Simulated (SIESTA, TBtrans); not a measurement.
# 17 atomic layers of AlAs(001), As-terminated, between Pd(100) leads (relaxed at zero bias, lead layers held): electron transport, part 3 of 3

A study of how the conductance of 17 atomic layers of AlAs(001), As-terminated, between Pd(100) leads (relaxed at zero bias, lead layers held) changes with the level of theory. The current runs along the third cell vector; the first and last atoms are layers of the leads.

SIESTA 5.4.2 and TBtrans 5.4.2; PBE, numerical atomic orbitals (DZP), PseudoDojo norm-conserving files converted to PSML; other levels are named step by step (the session's first sound run).

So far, transmission at the Fermi level: step 5 (transmission at zero bias, case PBE, DZP, periodic) 1.9e-4. Also open channels of the lead: step 5 3.16.

In doubt: a PseudoDojo file used here is known to give poor structures and forces (steps 6, 7), which bears on pressures, cells, forces and phonons.

**6. The junction at zero bias, case basis SZP**

This step: PBE, numerical atomic orbitals (SZP), PseudoDojo norm-conserving files converted to PSML; periodic run of the junction (SIESTA 5.4.2).

Changed here: basis SZP. A smaller basis is cheaper as a rule and a larger one more complete; the conductance shows what that is worth. The electrode was run again at this level first.

Input file DEV.fdf:

```
SystemLabel DEV
NumberOfAtoms 43
NumberOfSpecies 3
%block ChemicalSpeciesLabel
  1 46 Pd
  2 33 As
  3 13 Al
%endblock ChemicalSpeciesLabel
LatticeConstant 1.0 Ang
%block LatticeVectors
  3.940000 0.000000 0.000000
  0.000000 3.940000 0.000000
  0.000000 0.000000 50.703540
%endblock LatticeVectors
AtomicCoordinatesFormat Ang
%block AtomicCoordinatesAndAtomicSpecies
  0.000000 0.000000 0.985000 1
  1.970000 1.970000 0.985000 1
  1.970000 0.000000 2.955000 1
  0.000000 1.970000 2.955000 1
  0.000000 0.000000 4.925000 1
  1.970000 1.970000 4.925000 1
  1.970000 0.000000 6.895000 1
  0.000000 1.970000 6.895000 1
  -0.000000 0.000000 8.901525 1
  1.970000 1.970000 8.850460 1
  1.970000 0.000000 10.825583 1
  0.000000 1.970000 10.945182 1
  0.000000 -0.000000 12.523754 2
  1.970000 0.000000 14.072051 3
  1.970000 1.970000 15.549133 2
  0.000000 1.970000 17.027295 3
  0.000000 -0.000000 18.494562 2
  1.970000 0.000000 19.963178 3
  1.970000 1.970000 21.429017 2
  0.000000 1.970000 22.897408 3
  -0.000000 0.000000 24.364444 2
  1.970000 0.000000 25.833055 3
  1.970000 1.970000 27.299916 2
  0.000000 1.970000 28.767315 3
  -0.000000 0.000000 30.234420 2
  1.970000 0.000000 31.703320 3
  1.970000 1.970000 33.180461 2
  -0.000000 1.970000 34.659937 3
  0.000000 0.000000 36.206418 2
  1.970000 0.000000 37.788607 1
  -0.000000 1.970000 37.907641 1
  -0.000000 0.000000 39.833647 1
  1.970000 1.970000 39.883076 1
  1.970000 -0.000000 41.845322 1
  -0.000000 1.970000 41.832724 1
  0.000000 0.000000 43.808540 1
  1.970000 1.970000 43.808540 1
  1.970000 0.000000 45.778540 1
  0.000000 1.970000 45.778540 1
  0.000000 0.000000 47.748540 1
  1.970000 1.970000 47.748540 1
  1.970000 0.000000 49.718540 1
  0.000000 1.970000 49.718540 1
%endblock AtomicCoordinatesAndAtomicSpecies
XC.Functional GGA
XC.Authors PBE
PAO.BasisSize SZP
PAO.EnergyShift 0.01 Ry
PAO.SplitNorm 0.15
Mesh.Cutoff 300 Ry
ElectronicTemperature 300 K
Spin non-polarized
MaxSCFIterations 200
SCF.MustConverge true
SCF.DM.Tolerance 0.0001
SCF.H.Tolerance 0.001 eV
SCF.Mixer.Method Pulay
SCF.Mixer.Weight 0.05
SCF.Mixer.History 10
WriteMullikenPop 1
%block kgrid.MonkhorstPack
  8 0 0 0.0
  0 8 0 0.0
  0 0 2 0.0
%endblock kgrid.MonkhorstPack
%block TS.Elecs
  Left
  Right
%endblock TS.Elecs
%block TS.Elec.Left
  HS ELEC.TSHS
  DM-init bulk
  chemical-potential Left
  semi-inf-direction -A3
  electrode-position 1
  bulk true
  Eta 0.0001 eV
  Out-of-core true
  tbt.Out-of-core false
%endblock TS.Elec.Left
%block TS.Elec.Right
  HS ELEC.TSHS
  DM-init bulk
  chemical-potential Right
  semi-inf-direction +A3
  electrode-position end -1
  bulk true
  Eta 0.0001 eV
  Out-of-core true
  tbt.Out-of-core false
%endblock TS.Elec.Right
%block TS.ChemPots
  Left
  Right
%endblock TS.ChemPots
%block TS.ChemPot.Left
  mu V/2
  contour.eq
    begin
      C-Left
      T-Left
    end
%endblock TS.ChemPot.Left
%block TS.Contour.C-Left
  part circle
  from -110.0 eV + V/2 to -10 kT + V/2
  points 40
  method g-legendre
%endblock TS.Contour.C-Left
%block TS.Contour.T-Left
  part tail
  from prev to inf
  points 10
  method g-fermi
%endblock TS.Contour.T-Left
%block TS.ChemPot.Right
  mu -V/2
  contour.eq
    begin
      C-Right
      T-Right
    end
%endblock TS.ChemPot.Right
%block TS.Contour.C-Right
  part circle
  from -110.0 eV - V/2 to -10 kT - V/2
  points 40
  method g-legendre
%endblock TS.Contour.C-Right
%block TS.Contour.T-Right
  part tail
  from prev to inf
  points 10
  method g-fermi
%endblock TS.Contour.T-Right
TS.Elecs.Neglect.Principal true
TS.Contours.Eq.Pole 2.5 eV
%block TS.Contours.nEq
  neq
%endblock TS.Contours.nEq
%block TS.Contour.nEq.neq
  part line
  from -|V|/2 - 5 kT to |V|/2 + 5 kT
  delta 0.02 eV
  method mid-rule
%endblock TS.Contour.nEq.neq
Diag.ParallelOverK true
SaveElectrostaticPotential true
DM.UseSaveDM true
SolutionMethod diagon
TS.HS.Save true
```

Run with:

```bash
$ OMP_NUM_THREADS=1 mpirun -n 4 siesta DEV.fdf > szp.scf0.out
```

The log of the run:

```text
[...]
initatomlists: Number of atoms, orbitals, and projectors:     43   536   774
siesta: k-grid: Number of k-points = 77
Attempting to read DM from file... Failed...
InitMesh: MESH = 48 x 48 x 540 = 1244160
[...]
iscf     Eharris(eV)        E_KS(eV)     FreeEng(eV)     dDmax    Ef(eV) dHmax(eV)
[...]
scf:   31  -122294.402856  -122294.402853  -122294.541385  0.000039 -4.953517  0.002195
   scf:   32  -122294.402850  -122294.402851  -122294.541385  0.000015 -4.953527  0.001932
   scf:   33  -122294.402853  -122294.402852  -122294.541385  0.000010 -4.953524  0.001027
   scf:   34  -122294.402852  -122294.402852  -122294.541385  0.000007 -4.953515  0.000779
[...]
SCF Convergence by DM+H criterion
max |DM_out - DM_in|         :     0.0000073748
max |H_out - H_in|      (eV) :     0.0007789479
SCF cycle converged after 34 iterations
siesta:         Total = -122294.402852
siesta:         Fermi =      -4.953515
Job completed
```

Wall time 7.2 min (4 MPI ranks of Arm Neoverse V2, shared host); peak memory 1.6 GiB.

Numbers from this step:

```yaml
free_energy: -122294.5414 eV
fermi_energy: -4.954 eV
orbitals: 536
lead_step: 0.01661 eV
```

Counted from each run's Fermi level, the end layer's on-site energies lie 0.017 eV from those of the bulk electrode, a small step on average. The largest force on an atom between the electrode layers is 0.49 eV/Å.

**7. T(E) at 0 V, case basis SZP**

This step: PBE, numerical atomic orbitals (SZP), PseudoDojo norm-conserving files converted to PSML; Hamiltonian of the periodic cell between leads' self-energies (TBtrans 5.4.2).

Input file TBT.fdf:

```
TS.Voltage 0 eV
TBT.HS DEV.TSHS
%block TBT.k
  14 0 0 0.0
  0 14 0 0.0
  0 0 1 0.0
%endblock TBT.k
%block TBT.Contour.line
  from -1.02 eV to 1.02 eV
  delta 0.04 eV
  method mid-rule
%endblock TBT.Contour.line
TBT.T.Bulk true
TBT.DOS.Gf true
TBT.T.Eig 0
TBT.Elecs.Eta 0.0001 eV
%include DEV.fdf
```

Run with:

```bash
$ OMP_NUM_THREADS=1 mpirun -n 4 tbtrans TBT.fdf > szp.tbt0.out
```

The log of the run:

```text
[set-up: chosen lines alone; mixer, timer, moment and ruler lines and repeats of a warning are left out throughout]
                           *  WELCOME TO TBtrans  *
reinit: Reading from file TBT.fdf
reinit: System Label: DEV
tbt: Number of transport k-points = 100
tbt: Electronic temperature (reference)             =  300.0000 K
tbt: No applied bias
tbt:           >> Electrodes <<
tbt: >> Left
tbt:   Chemical shift                               =    0.000000 eV
tbt:   Electronic temperature                       =  300.000000 K
[...]
tbt:   Electronic temperature                       =  300.000000 K
tbt:   Electrode self-energy imaginary Eta          =  0.1000E-03 eV
ts:              >> TBtrans contour <<
 Left principal cell is perfect!
 Right principal cell is perfect!
Region (27): [A]-device
  [ 9 -- 35 ]
  [ 1 -- 8 ]
  [ 9 -- 14 ]
  [ 36 -- 43 ]
  [ 29 -- 35 ]
Region (5): [TRI] device region
tbt: [memory] sum of electrode and sparse: 11.302 MB
tbt: Estimated file size of DEV.TBT.nc: 10.496 MB
[...]
Currents (ensure entire Fermi function window):
Left -> Right, V [V] / I [A]:  0.00000     V /  0.00000     A
Left -> Right, V [V] / P [W]:  0.00000     V /  0.00000     W
```

Elapsed: 2.3 min, on 4 MPI ranks; peak memory 0.22 GiB.

This step gave:

```
transmission at the Fermi level : 2.09e-4
open channels of the lead       : 3.078
conductance                     : 2.11e-4 G₀
conductance per area            : 1.06e11 S/m²
```

One spin. Table of transmission by energy, zero at the Fermi level:

```csv
energy (eV),transmission
-1.000,0.0187
-0.920,0.00143
-0.800,5.9e-4
-0.720,4.0e-4
-0.600,2.6e-4
-0.520,2.1e-4
-0.440,1.7e-4
-0.320,2.0e-4
-0.240,1.8e-4
-0.160,1.9e-4
-0.040,1.9e-4
0.000,2.1e-4
0.040,2.3e-4
0.160,1.5e-4
0.240,8.0e-5
0.320,9.3e-5
0.440,1.1e-4
0.520,1.5e-4
0.600,1.5e-4
0.720,2.6e-4
0.800,0.00147
0.840,0.0229
0.920,0.0190
0.960,0.0203
1.000,0.0167
```

The conductance is 2.1e-4 G0, 12 % over that of the case PBE, DZP, periodic. Per area that is a resistance of 9.48 Ω µm².

**8. Levels compared**

This step: transmission of one junction over levels of basis, functional and code, with cost (SIESTA post-processed).

The levels are set side by side. They share one geometry, unless a row names other leads, so they differ by the settings that each row names.

Times from shared hosts. Ladder, by row:

```csv
level,program,"T at E_F, sum over listed spins",conductance (G0),r.m.s. of T(E) from the first row,"core-minutes, all zero-bias steps"
"PBE, DZP, periodic",TBtrans,1.89e-4,1.89e-4,0,116.5
basis SZP,TBtrans,2.09e-4,2.11e-4,0.003663,39.09
```

1e-10 stands for smaller values and for energies where a level's lead has no channel. The transmission by energy, zero at the Fermi level:

```csv
energy (eV),"PBE, DZP, periodic",basis SZP
-1.000,0.00938,0.0187
-0.920,0.00129,0.00143
-0.880,9.0e-4,9.7e-4
-0.800,5.5e-4,5.9e-4
-0.720,3.6e-4,4.0e-4
-0.640,2.7e-4,2.8e-4
-0.600,2.3e-4,2.6e-4
-0.520,2.0e-4,2.1e-4
-0.440,1.6e-4,1.7e-4
-0.360,1.6e-4,1.7e-4
-0.320,1.8e-4,2.0e-4
-0.240,1.6e-4,1.8e-4
-0.160,2.2e-4,1.9e-4
-0.120,2.1e-4,2.1e-4
-0.040,1.7e-4,1.9e-4
0.000,1.9e-4,2.1e-4
0.040,2.0e-4,2.3e-4
0.120,1.9e-4,2.3e-4
0.160,4.4e-4,1.5e-4
0.240,9.5e-5,8.0e-5
0.320,1.1e-4,9.3e-5
0.360,1.1e-4,9.1e-5
0.440,1.9e-4,1.1e-4
0.520,2.3e-4,1.5e-4
0.600,4.8e-4,1.5e-4
0.640,8.5e-4,1.5e-4
0.720,0.00667,2.6e-4
0.800,0.0172,0.00147
0.880,0.0202,0.0101
0.920,0.0177,0.0190
1.000,0.0291,0.0167
```

**9. Outcome**

```yaml
conductance_pbe_dzp_periodic: 1.9e-4 G₀
conductance_basis_szp: 2.1e-4 G₀
largest_force_component_left_on_a_free_atom_in_the_relaxation_shown_at_its_settings: 0.0763 eV/Å
```

In words: The conductance is 1.9e-4 G0 by PBE, DZP, periodic and spans 1.9e-4 (PBE, DZP, periodic) to 2.1e-4 G0 (basis SZP) over the 2 levels of the ladder counted here; side tests aren't counted. So the choice hardly matters here. In the case PBE, DZP, periodic the junction passes 0.0059 % of what the lead's channels allow, which is tunnelling. Among rungs that give a conductance the cost spans 39 to 116 core-minutes on shared hosts, where costs within about 30 % count as alike and the number of cycles enters too; no other level comes within 10 % of the conductance by PBE, DZP, periodic. In the case basis SZP T(E) doesn't run one way near the Fermi level; it lies from 1.9e-4 to 2.4e-4 within 0.08 eV. The transverse mesh and the energy step were not refined, so the conductance is not shown to be converged. The barrier is strained to the lead's lattice, with one termination and registry; semilocal functionals give it too small a gap. Of the session's 8 records, 1 is not shown: repeated electrode runs and relaxations, cycles of the same form as earlier ones, some side tests of settings, or summaries that rest on unsound runs.

[Logs are printed without paths, hosts, clocks, repeated set-up lines and the standing remarks that a program may print on its own settings, such as how far it seeks lower states.]

[Hosts, paths, dates, database ids (printed as entryN), source tags and the programs' standing remarks are cut or masked in the printed files.]

[The hand estimate by Mott's formula is printed only where it lies within 25 % of the full integral.]
